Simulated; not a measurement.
# Se chain started as a zigzag: one chain at several levels of theory, part 2 of 4

Wanted: the relaxed geometry and the open channels of the Se chain started as a zigzag, by several methods.

DFT PBE, plane waves, PAW; relaxation of a chain's period (the session's first sound run).

So far. Step 2 (Relaxing the period, level PBE, cutoff 420 eV): The cell's length comes to 4.138 Å with no moment.

### 3. Bands of the perfect wire, level PBE, cutoff 420 eV

This step: DFT PBE, plane waves, PAW; channels and complex bands of a perfect chain.

At the relaxed period the Bloch states of the perfect chain are found at each energy: those that move forward count the open channels, and those that decay describe how a disturbance dies away inside the wire itself. An energy step of 0.035 eV is under the 0.039 eV that the program asks for its thermal average at 300 K.

input.yaml

```yaml
crystal:
  lattice:
    - [9.0, 0.0, 0.0]
    - [0.0, 7.5, 0.0]
    - [0.0, 0.0, 4.1384391427]
  atoms:
    - { symbol: Se, position: [0.434328155, 0.5, 0.0] }
    - { symbol: Se, position: [0.565671845, 0.5, 0.5] }
kpoints:
  mp_grid: { grid: [1, 1, 20] }
  band_path: { path: ["Γ", Z], npoints: 60 }
scf:
  occupations: { method: fermi_dirac, width: 0.05 }
hamiltonian:
  xc: pbe
output:
  transmission:
    e_range: [-2, 2]
    de: 0.035
    kmesh: [1, 1]
    reduced_basis: true
    leads: [[0, 0]]
  dos: { projected: true, e_range: [-6, 4] }
  write_potential: true
  write_density: true
  volumetric_format: npy
  elf: true
```

Launch:

```bash
> dft run input.yaml --threads 4 --pin off --max-ram 8192MiB --backend cpu --events-out ev --progress --plain --runs-dir out
```

Numbers of over 12 decimals in the logs are rounded to 6 here.

The program printed:

```text
[...]
Crystal: 2 atoms, lattice volume = 279.345 Å³
Basis set: ecut = 420 eV, 5463 PW (Γ)
Bands: 20, of which v1, the nominal top of the filled ones, is band 16 counted from 1 (15 counted from 0)
Symmetry: 8 space group operations
[...]
k-points: 11 of 20
[...]
SCF iter   1: F=—  HF=-10937.594700 eV  |F-HF|=—  |Δ(HF+E_count)|=         —  Δρ=1.01e-3  dr2=2.99e-3  ethr=1.77e-3  ⟨swp⟩=6.9  Hψ=1117  notcnv=0
[...]
SCF iter   6: F=-10937.598327 eV  HF=-10937.598327 eV  |F-HF|=8.09e-9  |Δ(HF+E_count)|=   2.98e-8  Δρ=1.08e-6  dr2=3.78e-9  ethr=1.13e-10  ⟨swp⟩=2.8  Hψ=807  notcnv=0
SCF 1 converged in 6 iterations: F = -10937.598327 eV  dr2 = 3.78e-9
[...]
NSCF: frozen V_eff on 61 k-points
transmission: 6 of 36 steps passed
transmission: 12 of 36 steps passed
[...]
transmission: 36 of 36 steps passed
WARN: The output density's exchange-correlation potential varies sharply where the density is thin. Do not read a vacuum level from v_tot or v_xc, or from such a field of the output density. On a cell that repeats whose density bears no net charge and no dipole along the vacuum's axis use v_es (v_loc + v_h of the components); under efield.dipole_correction with no amplitude use v_es + v_field, which holds any externa [...]
SCF converged after 6 iterations
Free energy (F): -10937.598327 eV
[...]
Internal energy: -10937.590869 eV  (E = F + TS)
E sigma→0 (E₀):  -10937.594598 eV
Entropy (-TS):   -0.007459 eV (-3.729 meV/atom)
Fermi energy:    -2.825333 eV
[...]
--- Band table (eV; the first three rows and the last of 11) ---
  k-point 0: bands = [... 12 lower, -8.1031, -6.1204, -4.4148, -4.1093, -2.2412, 0.1475, 1.1301, 2.5226]
  k-point 1: bands = [... 12 lower, -8.0943, -6.1026, -4.3120, -4.1472, -2.2721, 0.1143, 1.1833, 2.5542]
  k-point 2: bands = [... 12 lower, -8.0640, -6.0492, -4.2592, -4.0166, -2.3639, 0.0438, 1.3177, 2.6463]
  k-point 10: bands = [... 12 lower, -6.5967, -6.5967, -4.4699, -4.4699, 0.3520, 0.3520, 3.0930, 3.0930]
--- Transmission ---
  basis      : 595 plane waves across, 6 finite elements along
  points     : 1, standing for a mesh of 1 x 1
  filling    : by the input's occupations and mesh, since the crystals that have channels conduct as metals do. If one of these is a semiconductor, that mesh has misplaced its level
  energies   : 115 from -2.000000 to 1.990000 eV about the Fermi level, 0.035000 eV apart; the leads are filled to 0.000000 eV, and channels, transmission and decay are at -0.005000 eV
  crystal 0  : Se2, at the sites [0, 0], period 4.1384 Å: whole cells are its period
    offset         : up to 0.0000 Å between an atom of the period and one for which it stands
    filled         : 37.6 meV under the level at which it is neutral
    channels       : 2.000000e0 a spin
    conductance    : 2.2957e14 S/m² at 300 K; may be off by some 0.0 % by where its bands' edges are placed, 0.0 % from the distance to neutral
```

It took 19 s on 4 threads of Arm Neoverse V1, shared host; peak memory 0.63 GiB; 70 s of CPU time.

This step gave:

| Item | Value |
| --- | --- |
| channels at the energy nearest the Fermi level, one spin | 2 |
| conductance of the lead as this run defines it | 2.000 G₀ |
| band gap | 0 eV |

The open channels of the lead, one spin by energy, zero at the Fermi level:

```csv
energy (eV),"open channels of the lead, one spin"
-2.000,2
-1.895,2
-1.790,2
-1.685,2
-1.615,2
-1.510,3
-1.405,3
-1.300,3
-1.195,2
-1.090,2
-0.985,2
-0.915,2
-0.810,2
-0.705,2
-0.600,2
-0.495,2
-0.390,2
-0.285,2
-0.215,2
-0.110,2
-0.005,2
0.100,2
0.205,2
0.310,2
0.415,2
0.485,2
0.590,1
0.695,1
0.800,1
0.905,1
1.010,1
1.115,1
1.185,1
1.290,1
1.395,1
1.500,1
1.605,1
1.710,1
1.815,1
1.885,1
```

The slowest values at each energy, most degenerate partners merged, listed up to 1.5 1/Å. The Im kz of the slowest decaying states by energy, zero at the Fermi level:

```csv
energy (eV),decay 1 (Å⁻¹),decay 2 (Å⁻¹),decay 3 (Å⁻¹),decay 4 (Å⁻¹)
-2.0000,0.147,1.01,1.32,1.34
-1.7550,0.0949,0.975,1.30,1.31
-1.5100,0.938,1.27,1.29,1.38
-1.2650,0.0536,0.899,1.25,1.26
-0.9850,0.211,0.852,1.22,1.23
-0.7400,0.284,0.805,1.19,1.2
-0.4950,0.344,0.754,1.16,1.17
-0.2500,0.403,0.691,1.14,1.14
-0.0050,0.487,0.596,1.11,1.11
0.2400,0.532,1.08,1.08,1.21
0.4850,0.519,1.04,1.05,1.18
0.7650,0.183,0.501,0.998,1.01
1.0100,0.279,0.481,0.959,0.978
1.2550,0.350,0.458,0.916,0.944
1.5000,0.413,0.431,0.867,0.909
1.7450,0.399,0.474,0.810,0.873
```

The electronic bands at the labelled points (eV, zero at the Fermi level):

```csv
point,band 13,band 14,band 15,band 16,band 17,band 18,band 19,band 20
Γ,-5.28,-3.30,-1.59,-1.28,0.58,2.97,3.96,5.35
halfway,-4.95,-2.86,-2.14,-0.14,0.50,2.82,4.75,6.03
Z,-3.77,-3.77,-1.64,-1.64,3.18,3.18,5.92,5.92
```

The electronic bands as a text plot (rows in eV, shown from -5.3 to 5.3 only):

```
    5.1 |*                               **********
    4.7 |                     ***********
    4.2 |      ***************
    3.8 |******
    3.4 |                                             ***********
    2.9 |*********************************************  ********
    2.5 |                                          *****
    2.0 |                                       ***
    1.6 |                                   ****
    1.1 |                               ****
    0.7 |***********                 ***
    0.3 |           *****************
   -0.2 |                    *************
   -0.6 |               *****             *********
   -1.1 |**        *****                           ********
   -1.5 |********************                              ******
   -2.0 |                    ********                 **********
   -2.4 |                            *****************
   -2.8 |                    *************** *******
   -3.3 |********************                       ********
   -3.7 |                                                   *****
   -4.2 |                                           **********
   -4.6 |                                ***********
   -5.1 |********************************
         Γ                                                      Z
```

ELF in the ca plane at fractional y = 0.500, with atoms of Se within 0.2 Å of it. It is the smooth field of the valence electrons, not physical close to the nuclei.

Ten even steps from '0' (0.00) to '9' (0.89), each cell a mean:
```
00000000000000
00000000000000
00000000000000
00001122210000
00012345431000
00024677763100
00136899985200
00147999996310
21247999986411
54357743576435
87657632466567
78767766776777
35766788776764
23665567655663
77863233225787
99873111114799
99862000014799
88741000002578
65421000001356
33210000000123
11000000000011
00000000000000
00000000000000
00000000000000
```
Columns run along c (4.1 Å), rows up along a (9.0 Å). Atoms in or near the plane, at fractional coordinates: Se at (0.00, 0.43), Se at (0.50, 0.57).

Valence density in the ca plane at fractional y = 0.500, with atoms of Se within 0.2 Å of it. It is the smooth field of the valence electrons, not physical close to the nuclei.

Ten steps, logarithmic in the rise over the least value, from '_' (0 e/Å³) to '@' (34 e/Å³), each cell a mean:
```
____________________________
____________________________
____________________________
____________________________
____________________________
____________________________
____________________________
__________....::....________
________..::==++--::..______
______..::++%%@@##==....____
........::++%%@@##==::......
==--::::::--****++--::::::==
%%##--::..::::::::::::::++##
@@%%==::..............::**%%
##++--..____________..::==**
--::....______________..::::
....______________________..
____________________________
____________________________
____________________________
____________________________
____________________________
____________________________
____________________________
```
Columns run along c (4.1 Å), rows up along a (9.0 Å). Atoms in or near the plane, at fractional coordinates: Se at (0.00, 0.43), Se at (0.50, 0.57).

Electrostatic potential energy in the ca plane at fractional y = 0.500, with atoms of Se within 0.2 Å of it. With pseudopotentials it is smooth inside the atoms' cores, unlike the true potential.

Ten even steps from '0' (-23 eV) to '9' (2 eV), each cell a mean:
```
99999999999999
99999999999999
99999999999999
99999999999999
99999999999999
99999999999999
99999988899999
99998654578999
99884001016899
88861045303788
55660145302665
00252012004410
42025421345103
54027777775114
31048899987302
11578999998731
78899999999987
99999999999999
99999999999999
99999999999999
99999999999999
99999999999999
99999999999999
99999999999999
```
Columns run along c (4.1 Å; values clipped at the 3rd and 97th percentile), rows up along a (9.0 Å). Atoms in or near the plane, at fractional coordinates: Se at (0.00, 0.43), Se at (0.50, 0.57).

By hand: the program gives 2.2957 × 10^14 S/m² over the cell's cross-section of 67.50 Å² = 6.750 × 10^-19 m², so one cell conducts 1.550 × 10^-4 S. Divided by G0 = 2e²/h = 7.748 × 10^-5 S this is 2.00 G0, a resistance of 6.45 kΩ.

At the computed energy nearest the Fermi level there are 2 channels a spin, and the thermal average gives 2.00 G₀.

### 4. The relaxed wire, cutoff 500 eV

This step: DFT r2SCAN, plane waves, PAW; relaxation of a chain's period.

The relaxation is repeated under another functional. r2SCAN also reads the kinetic-energy density; it often gives larger moments and wider gaps than PBE, at a higher cost. Against the first PBE run of this kind, the cutoff is 500 eV against 420.

input.yaml

```yaml
crystal:
  lattice:
    - [9.0, 0.0, 0.0]
    - [0.0, 7.5, 0.0]
    - [0.0, 0.0, 4.0262410234]
  atoms:
    - { symbol: Se, position: [0.440533602, 0.5, 0.0], spin: 0.3 }
    - { symbol: Se, position: [0.559466398, 0.5, 0.5], spin: 0.3 }
magnetization:
  spin_polarized: true
kpoints:
  mp_grid: { grid: [1, 1, 20] }
scf:
  occupations: { method: fermi_dirac, width: 0.05 }
hamiltonian:
  xc: r2scan
relax:
  cell: { fix: [a, b, alpha, beta, gamma] }
  max_steps: 60
```

The program printed:

```text
[...]
Crystal: 2 atoms, lattice volume = 271.771 Å³
Basis set: ecut = 500 eV, 6929 PW (Γ), exchange–correlation on 288×240×120 points (64 copies of the dense FFT grid, shifted against one another)
Bands: 21, of which v1, the nominal top of the filled ones, is band 16 counted from 1 (15 counted from 0)
Symmetry: 8 space group operations
[...]
0.000000       0.000000      -0.004637
  P = ⅓ Tr σ = 0.0199 GPa (0.199 kbar)
--- Relaxed structure (5 steps of the walk, 5 accepted, 1 SCFs on fresh bases) ---
[...]
cell:  # Å, volume = 269.8799 Å³
    - [9.0, 0.0, 0.0]
    - [0.0, 7.5, 0.0]
    - [0.0, 0.0, 3.998221]
  atoms:
    - { symbol: Se, position: [0.429917, 0.500000, 0.0] }
    - { symbol: Se, position: [0.570083, 0.500000, 0.500000] }
[key lines of the parts left out:]
SCF converged after 4 iterations
Magnetization: 0.0000 μB (16.0000 up, 16.0000 down)
Free energy (F): -10955.467842 eV
Fermi energy:    -2.653524 eV
```

Wall time 44 s (4 threads); peak memory 1.1 GiB; 2.9 min of CPU time.

Relaxation path:

```csv
step,energy less that of the first step (eV),largest force component (eV/Å),pressure (GPa),volume (Å³)
1,0.0000,1.4801,1.06,271.77
2,-0.1064,0.0330,-0.04,271.33
3,-0.1069,0.0139,-0.01,270.49
4,-0.1070,0.0105,0.02,269.71
5,-0.1070,0.0062,0.02,269.88
6*,-0.1070,0.0062,0.02,269.88
```

Relaxation steps marked * repeat the geometry before them on a plane-wave basis chosen anew for their cell, so energy and pressure can jump there.

Forces are held to the 8 operations that the run works with; a distortion that breaks them can't arise in this run.

```csv
cell as run,before,after,change
c (Å),4.026,3.998,-0.7 %
```

The atoms that moved most (Å, along periodic axes as changes of fractional coordinates times the final cell, across vacuum about the mean position):

```csv
atom,dx,dy,dz,length
Se1,-0.096,0.000,0.000,0.096
Se2,0.096,0.000,0.000,0.096
```

The relaxed structure:

```xyz
2
Lattice="9.0000 0.0000 0.0000 0.0000 7.5000 0.0000 0.0000 0.0000 3.9982" Properties=species:S:1:pos:R:3
Se    3.8693    3.7500    0.0000
Se    5.1307    3.7500    1.9991
```

The cell's length comes to 3.998 Å, -3.4 % against the first run, with no moment.

### 5. The wire at its relaxed period, level r2SCAN, cutoff 500 eV

This step: DFT r2SCAN, plane waves, PAW; channels and complex bands of a perfect chain.

The channels are counted again under r2SCAN, at the period that it gave. Its window is narrower, to save time.

input.yaml

```yaml
crystal:
  lattice:
    - [9.0, 0.0, 0.0]
    - [0.0, 7.5, 0.0]
    - [0.0, 0.0, 3.9982207426]
  atoms:
    - { symbol: Se, position: [0.429917176, 0.5, 0.0] }
    - { symbol: Se, position: [0.570082824, 0.5, 0.5] }
kpoints:
  mp_grid: { grid: [1, 1, 21] }
  band_path: { path: ["Γ", Z], npoints: 60 }
scf:
  occupations: { method: fermi_dirac, width: 0.05 }
hamiltonian:
  xc: r2scan
output:
  transmission:
    e_range: [-0.7, 0.7]
    de: 0.035
    kmesh: [1, 1]
    reduced_basis: true
    leads: [[0, 0]]
  dos: { projected: true, e_range: [-6, 4] }
```

The program printed:

```text
[...]
Crystal: 2 atoms, lattice volume = 269.880 Å³
Basis set: ecut = 500 eV, 6869 PW (Γ), exchange–correlation on 288×240×120 points (64 copies of the dense FFT grid, shifted against one another)
Bands: 20, of which v1, the nominal top of the filled ones, is band 16 counted from 1 (15 counted from 0)
Symmetry: 8 space group operations
[...]
k-points: 11 of 21
[...]
k-point 10: bands = [... 12 lower, -7.2704, -6.9680, -4.7860, -4.4724, 0.5624, 0.5995, 3.8807, 4.0614]
--- Transmission ---
  basis      : 711 plane waves across, 6 finite elements along
  points     : 1, standing for a mesh of 1 x 1
[...]
crystal 0  : Se2, at the sites [0, 0], period 3.9982 Å: whole cells are its period
[...]
filled         : 17.4 meV over the level at which it is neutral
    channels       : 2.000000e0 a spin
[...]
[key lines of the parts left out:]
SCF converged after 6 iterations
Free energy (F): -10955.462491 eV
Fermi energy:    -2.667058 eV
```

Elapsed: 22 s, on 4 threads; peak memory 1 GiB; 77 s of CPU time.

At the computed energy nearest the Fermi level there are 2 channels a spin, and the thermal average gives 2.00 G₀.

### 6. The relaxed wire

This step: DFT RPBE, plane waves, PAW; relaxation of a chain's period.

The relaxation is repeated under another functional. RPBE strengthens the exchange enhancement and tends to longer, weaker bonds than PBE.

input.yaml

```yaml
crystal:
  lattice:
    - [9.0, 0.0, 0.0]
    - [0.0, 7.5, 0.0]
    - [0.0, 0.0, 4.0262410234]
  atoms:
    - { symbol: Se, position: [0.440533602, 0.5, 0.0], spin: 0.3 }
    - { symbol: Se, position: [0.559466398, 0.5, 0.5], spin: 0.3 }
magnetization:
  spin_polarized: true
kpoints:
  mp_grid: { grid: [1, 1, 20] }
scf:
  occupations: { method: fermi_dirac, width: 0.05 }
hamiltonian:
  xc: rpbe
relax:
  cell: { fix: [a, b, alpha, beta, gamma] }
  max_steps: 60
```

The program printed:

```text
[...]
Crystal: 2 atoms, lattice volume = 271.771 Å³
Basis set: ecut = 420 eV, 5335 PW (Γ), exchange–correlation on 128×108×54 points (8 copies of the dense FFT grid, shifted against one another)
Bands: 21, of which v1, the nominal top of the filled ones, is band 16 counted from 1 (15 counted from 0)
Symmetry: 8 space group operations
[...]
0.000000       0.082635       0.000000
        0.000000       0.000000       0.003349
  P = ⅓ Tr σ = 0.0279 GPa (0.279 kbar)
--- Relaxed structure (9 steps of the walk, 7 accepted, 1 SCFs on fresh bases) ---
[...]
cell:  # Å, volume = 281.0211 Å³
    - [9.0, 0.0, 0.0]
    - [0.0, 7.5, 0.0]
    - [0.0, 0.0, 4.163275]
  atoms:
    - { symbol: Se, position: [0.433936, 0.5, 0.0] }
    - { symbol: Se, position: [0.566064, 0.5, 0.5] }
[key lines of the parts left out:]
SCF converged after 14 iterations
Magnetization: -0.0000 μB (16.0000 up, 16.0000 down)
Free energy (F): -10949.941798 eV
Fermi energy:    -2.806488 eV
```

The job ended after 23 s (4 threads; peak memory 0.59 GiB).

Relaxation path:

```csv
step,energy less that of the first step (eV),largest force component (eV/Å),pressure (GPa),volume (Å³)
1,0.0000,1.8624,1.46,271.77
2,-0.1751,0.0530,0.07,273.45
3,-0.1777,0.0450,0.08,275.10
4,-0.1454,0.5359,-0.03,288.44
5,-0.1849,0.0759,0.04,279.26
6,-0.1667,0.4332,-0.01,285.94
7,-0.1861,0.0340,0.01,281.83
8,-0.1863,0.0286,0.03,280.69
9,-0.1864,0.0020,0.03,281.02
10*,-0.1865,0.0021,0.03,281.02
```

Relaxation steps marked * repeat the geometry before them on a plane-wave basis chosen anew for their cell, so energy and pressure can jump there. Relaxation steps 4, 6 were tried and not accepted.

Forces are held to the 8 operations that the run works with; a distortion that breaks them can't arise in this run.

```csv
cell as run,before,after,change
c (Å),4.026,4.163,+3.4 %
```

The atoms that moved most (Å, along periodic axes as changes of fractional coordinates times the final cell, across vacuum about the mean position):

```csv
atom,dx,dy,dz,length
Se1,-0.059,0.000,0.000,0.059
Se2,0.059,0.000,0.000,0.059
```

Final coordinates:

```cif
data_structure
_symmetry_space_group_name_H-M 'P 1'
_symmetry_Int_Tables_number 1
_cell_length_a 9.0000
_cell_length_b 7.5000
_cell_length_c 4.1633
_cell_angle_alpha 90.000
_cell_angle_beta 90.000
_cell_angle_gamma 90.000
_cell_volume 281.02
loop_
_atom_site_label
_atom_site_type_symbol
_atom_site_fract_x
_atom_site_fract_y
_atom_site_fract_z
_atom_site_occupancy
Se1 Se 0.43394 0.50000 0.00000 1
Se2 Se 0.56606 0.50000 0.50000 1
```

The cell's length comes to 4.163 Å, +0.6 % against the first run, with no moment.

### 7. The wire at its relaxed period, level RPBE, cutoff 420 eV

This step: DFT RPBE, plane waves, PAW; channels and complex bands of a perfect chain.

The channels are counted again under RPBE, at the period that it gave.

input.yaml

```yaml
crystal:
  lattice:
    - [9.0, 0.0, 0.0]
    - [0.0, 7.5, 0.0]
    - [0.0, 0.0, 4.1632749098]
  atoms:
    - { symbol: Se, position: [0.43393588, 0.5, 0.0] }
    - { symbol: Se, position: [0.56606412, 0.5, 0.5] }
kpoints:
  mp_grid: { grid: [1, 1, 20] }
  band_path: { path: ["Γ", Z], npoints: 60 }
scf:
  occupations: { method: fermi_dirac, width: 0.05 }
hamiltonian:
  xc: rpbe
output:
  transmission:
    e_range: [-2, 2]
    de: 0.035
    kmesh: [1, 1]
    reduced_basis: true
    leads: [[0, 0]]
  dos: { projected: true, e_range: [-6, 4] }
```

The program printed:

```text
[...]
Crystal: 2 atoms, lattice volume = 281.021 Å³
Basis set: ecut = 420 eV, 5475 PW (Γ)
Bands: 20, of which v1, the nominal top of the filled ones, is band 16 counted from 1 (15 counted from 0)
Symmetry: 8 space group operations
[...]
k-points: 11 of 20
[...]
k-point 10: bands = [... 12 lower, -6.5231, -6.5231, -4.4116, -4.4116, 0.3221, 0.3221, 3.0102, 3.0102]
--- Transmission ---
  basis      : 595 plane waves across, 6 finite elements along
  points     : 1, standing for a mesh of 1 x 1
[...]
crystal 0  : Se2, at the sites [0, 0], period 4.1633 Å: whole cells are its period
[...]
filled         : 36.6 meV under the level at which it is neutral
    channels       : 2.000000e0 a spin
[...]
[key lines of the parts left out:]
SCF converged after 6 iterations
Free energy (F): -10949.941729 eV
Fermi energy:    -2.806451 eV
```

Run time: 20 s. Hardware: 4 threads; peak memory 0.65 GiB; 71 s of CPU time.

At the computed energy nearest the Fermi level there are 2 channels a spin, and the thermal average gives 2.00 G₀.

[end of part 2 of 4]

[Logs are printed without paths, hosts, clocks, repeated set-up lines and the standing remarks that a program may print on its own settings, such as how far it seeks lower states.]

[Hosts, paths, dates, database ids (printed as entryN), source tags and the programs' standing remarks are cut or masked in the printed files.]
